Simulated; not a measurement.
# Pt(110) / 1 layer Rh(110) / Pt(110): resistance against film thickness, part 2 of 2

Wanted: interface resistance and thickness dependence for Pt(110) / 1 layer Rh(110) / Pt(110).

unnamed code; plane-wave DFT, LDA, PAW files; ballistic transport by layer matching (Landauer), zero bias; PAW set soft_1.

So far. Step 2 (With 1 layer): The lead's potential steps by 5 meV from period to period, small in itself. The program estimates the junction's conductance to 3.7 % from the k-mesh, 0.6 % from the leads' distance from neutral and 11 % from their steps. Step 3 (With 3 layers, film layers 3): The conductance of the junction is 1.4e15 S/m², 20 % under the 1.7e15 S/m² of the last finished run.

**4. With 5 layers, k-mesh 13×10×1, film layers 5**

The stack now holds 5 film layers; the k-mesh follows the cell, and the energies span -0.27 to 0.27 eV.

System of this step: Pt(110) / 5 layers Rh(110) / Pt(110). The cell holds 18 atoms: 13 Pt and 5 Rh. Cell: a = 2.773 Å, b = 3.922 Å, c = 24.348 Å, α = 90.0°, β = 90.0°, γ = 90.0°. It derives from Pt and Rh. Regions: lead, 13 atoms (13 Pt); films, 5 atoms (5 Rh). The structure is stacked along c, and the current runs across the ab planes.

input.yaml reads:

```yaml
crystal:
  lattice:
    - [2.7731313745, 0.0, 0.0]
    - [0.0, 3.9218, 0.0]
    - [0.0, 0.0, 24.3475412862]
  atoms:
    - { symbol: Pt, position: [0.0, 0.0, 0.0284744499] }
    - { symbol: Pt, position: [0.5, 0.5, 0.0854233496] }
    - { symbol: Pt, position: [0.0, 0.0, 0.1423722493] }
    - { symbol: Pt, position: [0.5, 0.5, 0.199321149] }
    - { symbol: Pt, position: [0.0, 0.0, 0.2562700488] }
    - { symbol: Pt, position: [0.5, 0.5, 0.3132189485] }
    - { symbol: Rh, position: [0.0, 0.0, 0.3676598287] }
    - { symbol: Rh, position: [0.5, 0.5, 0.4195926894] }
    - { symbol: Rh, position: [0.0, 0.0, 0.4715255501] }
    - { symbol: Rh, position: [0.5, 0.5, 0.5234584109] }
    - { symbol: Rh, position: [0.0, 0.0, 0.5753912716] }
    - { symbol: Pt, position: [0.5, 0.5, 0.6298321518] }
    - { symbol: Pt, position: [0.0, 0.0, 0.6867810515] }
    - { symbol: Pt, position: [0.5, 0.5, 0.7437299512] }
    - { symbol: Pt, position: [0.0, 0.0, 0.800678851] }
    - { symbol: Pt, position: [0.5, 0.5, 0.8576277507] }
    - { symbol: Pt, position: [0.0, 0.0, 0.9145766504] }
    - { symbol: Pt, position: [0.5, 0.5, 0.9715255501] }
kpoints:
  mp_grid: { grid: [13, 10, 1] }
hamiltonian:
  xc: lda
  pseudopotentials: { kind: paw, paw: { folder: soft_1 }, xc_functional: pbe }
scf:
  occupations: { method: fermi_dirac, width: 0.1 }
output:
  transmission:
    leads: [[0, 1]]
    kmesh: [26, 18]
    e_range: [-0.27, 0.27]
    de: 0.036
  write_potential: true
  write_density: true
  volumetric_format: npy
```

Run with:

```console
> dft run input.yaml --threads 4 --pin off --max-ram 8192MiB --backend cpu --events-out ev --progress --plain --runs-dir out
```

Numbers of over 12 decimals in the logs are rounded to 6 here.

Log:

```text
[...]
Crystal: 18 atoms, lattice volume = 264.796 Å³
Basis set: ecut = 420 eV, 5181 PW (Γ)
Bands: 192, of which v1, the nominal top of the filled ones, is band 160 counted from 1 (159 counted from 0)
Symmetry: 8 space group operations
[...]
k-points: 42 of 130
[...]
--- Transmission ---
  basis      : 93 plane waves across, 50 finite elements along
  points     : 140, standing for a mesh of 26 x 18
[...]
filled         : 3.4 meV over the level at which it is neutral
    channels       : 3.012821e0 a spin
[...]
slowest decay  : 0.0259 /Å at (0.3462, 0.5000)
  junction   : crystal 0 to crystal 0, 0.00 to 21.57 Å
    transmission   : 1.806577e0 a spin
[...]
resistance     : 2.9331e-4 Ω µm² beyond half of each lead's own
[key lines of the parts left out:]
SCF converged after 11 iterations
Free energy (F): -190595.232190 eV
Fermi energy:    22.800213 eV
```

Wall time 2.8 min (4 threads of AMD EPYC 9B45 (Zen 5), shared host); peak memory 2.2 GiB.

This step gave:

* free energy: -190595.2322 eV
* energy at zero smearing: -190594.7793 eV
* Fermi energy: 22.80 eV
* step of the lead's potential: 2.6 meV
* estimated errors of the lead's conductance: 0, 4, 0.4 % (band edges, k-mesh, distance from neutral)
* lead conductance per cell: 3.014 G₀
* conductance of the junction: 1.32e15 S/m²
* junction conductance per cell: 1.850 G₀
* estimated errors of the junction's conductance: 0.3, 1.5, 4.8, 2, 0.4 % (energy step, band edges, k-mesh, leads' steps, distance from neutral)
* area resistance that the stack adds (contact term taken off, spin by spin): 0.2933 fΩ m²

Per spin. Transmission, zone mean against energy, zero at the Fermi level:

```tsv
energy (eV)	transmission, zone mean
-0.270	2.10
-0.234	2.12
-0.198	2.15
-0.162	2.12
-0.126	2.06
-0.090	2.04
-0.054	1.96
-0.018	1.90
0.018	1.81
0.054	1.75
0.090	1.66
0.126	1.58
0.162	1.55
0.198	1.51
0.234	1.46
0.270	1.37
```

The conductance of the junction is 1.3e15 S/m², 4.9 % under the 1.4e15 S/m² of the last finished run, no more than the error estimates, leads' steps apart, of 3.7 and 4.8 % together.

**5. With 7 layers, k-mesh 13×10×1, film layers 7**

The stack now holds 7 film layers; the k-mesh follows the cell, and the energies span -0.27 to 0.27 eV.

System of this step: Pt(110) / 7 layers Rh(110) / Pt(110). The cell holds 20 atoms: 13 Pt and 7 Rh. Its edges and angles: a = 2.773 Å, b = 3.922 Å, c = 26.876 Å, α = 90.0°, β = 90.0°, γ = 90.0°. It derives from Pt and Rh. Regions: lead, 13 atoms (13 Pt); films, 7 atoms (7 Rh). The structure is stacked along c, and the current runs across the ab planes.

input.yaml, the sections that differ from step 4:

```yaml
crystal:
  lattice:
    - [2.7731313745, 0.0, 0.0]
    - [0.0, 3.9218, 0.0]
    - [0.0, 0.0, 26.8764162271]
  atoms:
    - { symbol: Pt, position: [0.0, 0.0, 0.0257952116] }
    - { symbol: Pt, position: [0.5, 0.5, 0.0773856348] }
    - { symbol: Pt, position: [0.0, 0.0, 0.128976058] }
    - { symbol: Pt, position: [0.5, 0.5, 0.1805664812] }
    - { symbol: Pt, position: [0.0, 0.0, 0.2321569044] }
    - { symbol: Pt, position: [0.5, 0.5, 0.2837473276] }
    - { symbol: Rh, position: [0.0, 0.0, 0.3330657177] }
    - { symbol: Rh, position: [0.5, 0.5, 0.3801120746] }
    - { symbol: Rh, position: [0.0, 0.0, 0.4271584315] }
    - { symbol: Rh, position: [0.5, 0.5, 0.4742047884] }
    - { symbol: Rh, position: [0.0, 0.0, 0.5212511453] }
    - { symbol: Rh, position: [0.5, 0.5, 0.5682975022] }
    - { symbol: Rh, position: [0.0, 0.0, 0.6153438591] }
    - { symbol: Pt, position: [0.5, 0.5, 0.6646622492] }
    - { symbol: Pt, position: [0.0, 0.0, 0.7162526724] }
    - { symbol: Pt, position: [0.5, 0.5, 0.7678430956] }
    - { symbol: Pt, position: [0.0, 0.0, 0.8194335188] }
    - { symbol: Pt, position: [0.5, 0.5, 0.871023942] }
    - { symbol: Pt, position: [0.0, 0.0, 0.9226143652] }
    - { symbol: Pt, position: [0.5, 0.5, 0.9742047884] }
# kpoints, hamiltonian, scf, output: as in step 4
```

Log:

```text
[...]
Crystal: 20 atoms, lattice volume = 292.299 Å³
Basis set: ecut = 420 eV, 5709 PW (Γ)
Bands: 212, of which v1, the nominal top of the filled ones, is band 177 counted from 1 (176 counted from 0)
Symmetry: 8 space group operations
[...]
k-points: 42 of 130
[...]
--- Transmission ---
  basis      : 93 plane waves across, 55 finite elements along
  points     : 140, standing for a mesh of 26 x 18
[...]
filled         : 9.1 meV over the level at which it is neutral
    channels       : 2.918803e0 a spin
[...]
slowest decay  : 0.0262 /Å at (0.3462, 0.5000)
  junction   : crystal 0 to crystal 0, 0.00 to 24.10 Å
    transmission   : 1.780241e0 a spin
[...]
resistance     : 2.9865e-4 Ω µm² beyond half of each lead's own
[key lines of the parts left out:]
SCF converged after 11 iterations
Free energy (F): -203152.295308 eV
Fermi energy:    22.740790 eV
```

Wall time 3 min (4 threads); peak memory 2.5 GiB.

Numbers from this step:

```yaml
free_energy: -203152.2953 eV
energy_at_zero_smearing: -203151.7782 eV
fermi_energy: 22.74 eV
step_of_the_lead_s_potential: 2.7 meV
ballistic_conductance_of_the_lead: 2.13e15 S/m²
estimated_errors_of_the_lead_s_conductance: 0, 4, 1.1 % (band edges, k-mesh, distance from neutral)
lead_conductance_per_cell: 2.986 G₀
conductance_of_the_junction: 1.30e15 S/m²
junction_conductance_per_cell: 1.826 G₀
estimated_errors_of_the_junction_s_conductance: 0.1, 1.2, 5.4, 2.6, 1 % (energy step, band edges, k-mesh, leads' steps, distance from neutral)
area_resistance_that_the_stack_adds_contact_term_taken_off_spin_by_spin: 0.2987 fΩ m²
```

Per spin. Transmission, zone mean against energy, zero at the Fermi level:

```tsv
energy (eV)	transmission, zone mean
-0.270	2.06
-0.234	2.08
-0.198	2.10
-0.162	2.07
-0.126	2.01
-0.090	1.98
-0.054	1.92
-0.018	1.87
0.018	1.78
0.054	1.71
0.090	1.57
0.126	1.50
0.162	1.47
0.198	1.46
0.234	1.42
0.270	1.35
```

The conductance of the junction is 1.3e15 S/m², 1.3 % under the 1.3e15 S/m² of the last finished run, within the error estimates, leads' steps apart, of 4.8 and 5.4 %.

**6. With 9 layers, k-mesh 13×10×1, film layers 9**

The stack now holds 9 film layers; the k-mesh follows the cell, and the energies span -0.27 to 0.27 eV.

System of this step: Pt(110) / 9 layers Rh(110) / Pt(110). The cell holds 22 atoms: 13 Pt and 9 Rh. Its edges and angles: a = 2.773 Å, b = 3.922 Å, c = 29.405 Å, α = 90.0°, β = 90.0°, γ = 90.0°. It derives from Pt and Rh. Regions: lead, 13 atoms (13 Pt); films, 9 atoms (9 Rh). The structure is stacked along c, and the current runs across the ab planes.

input.yaml, the sections that differ from step 5:

```yaml
crystal:
  lattice:
    - [2.7731313745, 0.0, 0.0]
    - [0.0, 3.9218, 0.0]
    - [0.0, 0.0, 29.405291168]
  atoms:
    - { symbol: Pt, position: [0.0, 0.0, 0.0235768059] }
    - { symbol: Pt, position: [0.5, 0.5, 0.0707304178] }
    - { symbol: Pt, position: [0.0, 0.0, 0.1178840297] }
    - { symbol: Pt, position: [0.5, 0.5, 0.1650376416] }
    - { symbol: Pt, position: [0.0, 0.0, 0.2121912535] }
    - { symbol: Pt, position: [0.5, 0.5, 0.2593448654] }
    - { symbol: Rh, position: [0.0, 0.0, 0.3044218405] }
    - { symbol: Rh, position: [0.5, 0.5, 0.3474221789] }
    - { symbol: Rh, position: [0.0, 0.0, 0.3904225173] }
    - { symbol: Rh, position: [0.5, 0.5, 0.4334228557] }
    - { symbol: Rh, position: [0.0, 0.0, 0.4764231941] }
    - { symbol: Rh, position: [0.5, 0.5, 0.5194235324] }
    - { symbol: Rh, position: [0.0, 0.0, 0.5624238708] }
    - { symbol: Rh, position: [0.5, 0.5, 0.6054242092] }
    - { symbol: Rh, position: [0.0, 0.0, 0.6484245476] }
    - { symbol: Pt, position: [0.5, 0.5, 0.6935015227] }
    - { symbol: Pt, position: [0.0, 0.0, 0.7406551346] }
    - { symbol: Pt, position: [0.5, 0.5, 0.7878087465] }
    - { symbol: Pt, position: [0.0, 0.0, 0.8349623584] }
    - { symbol: Pt, position: [0.5, 0.5, 0.8821159703] }
    - { symbol: Pt, position: [0.0, 0.0, 0.9292695822] }
    - { symbol: Pt, position: [0.5, 0.5, 0.9764231941] }
# kpoints, hamiltonian, scf, output: as in step 5
```

Log:

```text
[...]
Crystal: 22 atoms, lattice volume = 319.802 Å³
Basis set: ecut = 420 eV, 6227 PW (Γ)
Bands: 233, of which v1, the nominal top of the filled ones, is band 194 counted from 1 (193 counted from 0)
Symmetry: 8 space group operations
[...]
k-points: 42 of 130
[...]
--- Transmission ---
  basis      : 93 plane waves across, 61 finite elements along
  points     : 140, standing for a mesh of 26 x 18
[...]
filled         : 4.5 meV over the level at which it is neutral
    channels       : 2.995726e0 a spin
[...]
slowest decay  : 0.0256 /Å at (0.3462, 0.5000)
  junction   : crystal 0 to crystal 0, -0.00 to 26.63 Å
    transmission   : 1.632164e0 a spin
[...]
resistance     : 3.7912e-4 Ω µm² beyond half of each lead's own
[key lines of the parts left out:]
SCF converged after 11 iterations
Free energy (F): -215709.453750 eV
Fermi energy:    22.673858 eV
```

Run time: 3.6 min. Hardware: 4 threads; peak memory 2.9 GiB.

This step gave:

- free energy: -215709.4538 eV
- energy at zero smearing: -215708.8825 eV
- Fermi energy: 22.67 eV
- step of the lead's potential: 3.8 meV
- ballistic conductance of the lead: 2.14e15 S/m²
- estimated errors of the lead's conductance: 0, 4, 0.5 % (band edges, k-mesh, distance from neutral)
- lead conductance per cell: 3.009 G₀
- conductance of the junction: 1.18e15 S/m²
- junction conductance per cell: 1.660 G₀
- estimated errors of the junction's conductance: 0.2, 3.8, 5.1, 2.7, 0.4 % (energy step, band edges, k-mesh, leads' steps, distance from neutral)
- area resistance that the stack adds (contact term taken off, spin by spin): 0.3791 fΩ m²

Per spin. Table of transmission, zone mean by energy, zero at the Fermi level:

```tsv
energy (eV)	transmission, zone mean
-0.270	1.81
-0.234	1.81
-0.198	1.85
-0.162	1.86
-0.126	1.79
-0.090	1.80
-0.054	1.75
-0.018	1.70
0.018	1.63
0.054	1.57
0.090	1.51
0.126	1.41
0.162	1.41
0.198	1.37
0.234	1.34
0.270	1.24
```

The conductance of the junction is 1.2e15 S/m², 9.1 % under the 1.3e15 S/m² of the last finished run, no more than the error estimates, leads' steps apart, of 5.4 and 5.1 % together.

**7. Cost and result by level**

Times are for 4 threads of AMD EPYC 9B45 (Zen 5), shared host. The series side by side:

```tsv
no.	film layers	area resistance that the stack adds (contact term taken off, spin by spin) (fΩ m²)	conductance of the junction (S/m²)	time	memory (GiB)
1	1	0.1136	1.72e15	4.3 min	2.1
2	3	0.2568	1.39e15	2.7 min	2.6
3	5	0.2933	1.32e15	2.8 min	2.2
4	7	0.2987	1.30e15	3 min	2.5
5	9	0.3791	1.18e15	3.6 min	2.9
```

**8. With 3 layers**

A repeat with a changed input, to see how far the result depends on it.

This step: plane-wave DFT, LDA, PAW files; ballistic transport by layer matching (Landauer), zero bias; changed: output.transmission.kmesh = [20, 14]; PAW set soft_1.

System of this step: Pt(110) / 3 layers Rh(110) / Pt(110). The cell holds 16 atoms: 13 Pt and 3 Rh. Its edges and angles: a = 2.773 Å, b = 3.922 Å, c = 21.819 Å, α = 90.0°, β = 90.0°, γ = 90.0°. It derives from Pt and Rh. Regions: lead, 13 atoms (13 Pt); films, 3 atoms (3 Rh). The structure is stacked along c, and the current runs across the ab planes.

input.yaml reads:

```yaml
crystal:
  lattice:
    - [2.7731313745, 0.0, 0.0]
    - [0.0, 3.9218, 0.0]
    - [0.0, 0.0, 21.8186663453]
  atoms:
    - { symbol: Pt, position: [0.0, 0.0, 0.031774758] }
    - { symbol: Pt, position: [0.5, 0.5, 0.0953242741] }
    - { symbol: Pt, position: [0.0, 0.0, 0.1588737901] }
    - { symbol: Pt, position: [0.5, 0.5, 0.2224233062] }
    - { symbol: Pt, position: [0.0, 0.0, 0.2859728223] }
    - { symbol: Pt, position: [0.5, 0.5, 0.3495223383] }
    - { symbol: Rh, position: [0.0, 0.0, 0.4102731449] }
    - { symbol: Rh, position: [0.5, 0.5, 0.468225242] }
    - { symbol: Rh, position: [0.0, 0.0, 0.5261773391] }
    - { symbol: Pt, position: [0.5, 0.5, 0.5869281456] }
    - { symbol: Pt, position: [0.0, 0.0, 0.6504776617] }
    - { symbol: Pt, position: [0.5, 0.5, 0.7140271777] }
    - { symbol: Pt, position: [0.0, 0.0, 0.7775766938] }
    - { symbol: Pt, position: [0.5, 0.5, 0.8411262099] }
    - { symbol: Pt, position: [0.0, 0.0, 0.9046757259] }
    - { symbol: Pt, position: [0.5, 0.5, 0.968225242] }
kpoints:
  mp_grid: { grid: [13, 10, 2] }
hamiltonian:
  xc: lda
  pseudopotentials: { kind: paw, paw: { folder: soft_1 }, xc_functional: pbe }
scf:
  occupations: { method: fermi_dirac, width: 0.1 }
output:
  transmission:
    leads: [[0, 1]]
    kmesh: [20, 14]
    e_range: [-0.27, 0.27]
    de: 0.036
  write_potential: true
  write_density: true
  volumetric_format: npy
```

Log:

```text
[...]
Crystal: 16 atoms, lattice volume = 237.293 Å³
Basis set: ecut = 420 eV, 4633 PW (Γ)
Bands: 171, of which v1, the nominal top of the filled ones, is band 143 counted from 1 (142 counted from 0)
Symmetry: 8 space group operations
[...]
k-points: 84 of 260
[...]
SCF iter   1: F=—  HF=-178047.219181 eV  |F-HF|=—  |Δ(HF+E_count)|=         —  Δρ=1.16e-1  dr2=3.14e2  ethr=3.10e-3  ⟨swp⟩=4.8  Hψ=43174  notcnv=0  defer=486
[...]
SCF iter  10: F=-178037.903546 eV  HF=-178037.903546 eV  |F-HF|=6.39e-8  |Δ(HF+E_count)|=   3.92e-8  Δρ=2.09e-6  dr2=6.74e-8  ethr=3.51e-11  ⟨swp⟩=8.1  Hψ=42341  notcnv=0
SCF 1 converged in 10 iterations: F = -178037.903546 eV  dr2 = 6.74e-8
[...]
transmission: 372 of 3696 steps passed
transmission: 742 of 3696 steps passed
[...]
transmission: 3696 of 3696 steps passed
SCF converged after 10 iterations
Free energy (F): -178037.903546 eV
[...]
Internal energy: -178037.046623 eV  (E = F + TS)
E sigma→0 (E₀):  -178037.475085 eV
Entropy (-TS):   -0.856922 eV (-53.558 meV/atom)
Fermi energy:    22.890319 eV
[...]
--- Band table (eV; the first three rows and the last of 84) ---
  k-point 0: bands = [... 139 lower, 22.1121, 22.4582, 22.6251, 22.7869, 22.7932, 23.0844, 23.0845, 23.0909, ... 24 higher]
  k-point 1: bands = [... 139 lower, 22.2900, 22.4315, 22.4797, 22.7198, 22.7897, 22.8031, 23.0305, 23.0456, ... 24 higher]
  k-point 2: bands = [... 139 lower, 22.3035, 22.3212, 22.4469, 22.8912, 22.8983, 23.0091, 23.0242, 23.0276, ... 24 higher]
  k-point 83: bands = [... 139 lower, 23.0690, 23.1690, 23.1870, 23.4167, 23.5382, 23.8709, 23.8796, 23.8815, ... 24 higher]
--- Transmission ---
  basis      : 93 plane waves across, 42 finite elements along
  points     : 88, standing for a mesh of 20 x 14
[...]
filled         : 1.6 meV over the level at which it is neutral
    channels       : 2.900000e0 a spin
[...]
slowest decay  : 0.0268 /Å at (0.3500, 0.5000)
  junction   : crystal 0 to crystal 0, 0.00 to 19.05 Å
    transmission   : 1.860647e0 a spin
[...]
resistance     : 2.5751e-4 Ω µm² beyond half of each lead's own
```

The job ended after 1.9 min (4 threads; peak memory 2.6 GiB; 6.3 min of CPU time).

Residual by cycle:

cycle, log10 residual and a bar from the least value:
```
        1        2.5 ##############################
        2        2.0 ############################
        3       -0.3 #####################
        4        0.2 #######################
        5       -0.6 ####################
        6       -3.2 ############
        7       -4.3 #########
        8       -4.4 ########
        9       -5.9 ####
       10       -7.2
```

The run finished with changed settings (output.transmission.kmesh = [20, 14]); it serves as a test.

Side by side:

```tsv
quantity	this run	sound run	difference
ballistic conductance of the lead (S/m²)	2.095e15	2.148e15	-5.3e13
lead conductance per cell (G₀)	2.9402	3.0146	-0.0744
conductance of the junction (S/m²)	1.364e15	1.385e15	-2.2e13
junction conductance per cell (G₀)	1.9140	1.9443	-0.0303
area resistance that the stack adds (contact term taken off, spin by spin) (fΩ m²)	0.25751	0.25678	7.3e-4
```

**9. What came out**

```json
{"area resistance, 1 layer": "0.114 fΩ m²", "area resistance, 3 layers": "0.257 fΩ m²", "area resistance, 5 layers": "0.293 fΩ m²", "area resistance, 7 layers": "0.299 fΩ m²", "area resistance, 9 layers": "0.379 fΩ m²"}
```

In words: The stack adds 0.11 fΩ m² with 1 layer and 0.38 fΩ m² with 9. From 3 to 9 layers it grows by 48 %, though no single step exceeds the two runs' error estimates together; nothing scatters inside a perfect film, so this is no ohmic growth. Atoms sit on ideal sites and aren't relaxed. Spin-orbit coupling is left out, which matters for Pt. Rh(110) is stretched by 3.1 % in plane to fit Pt(110).

[Logs are printed without paths, hosts, clocks, repeated set-up lines and the standing remarks that a program may print on its own settings, such as how far it seeks lower states.]

[Hosts, paths, dates, database ids (printed as entryN), source tags and the programs' standing remarks are cut or masked in the printed files.]
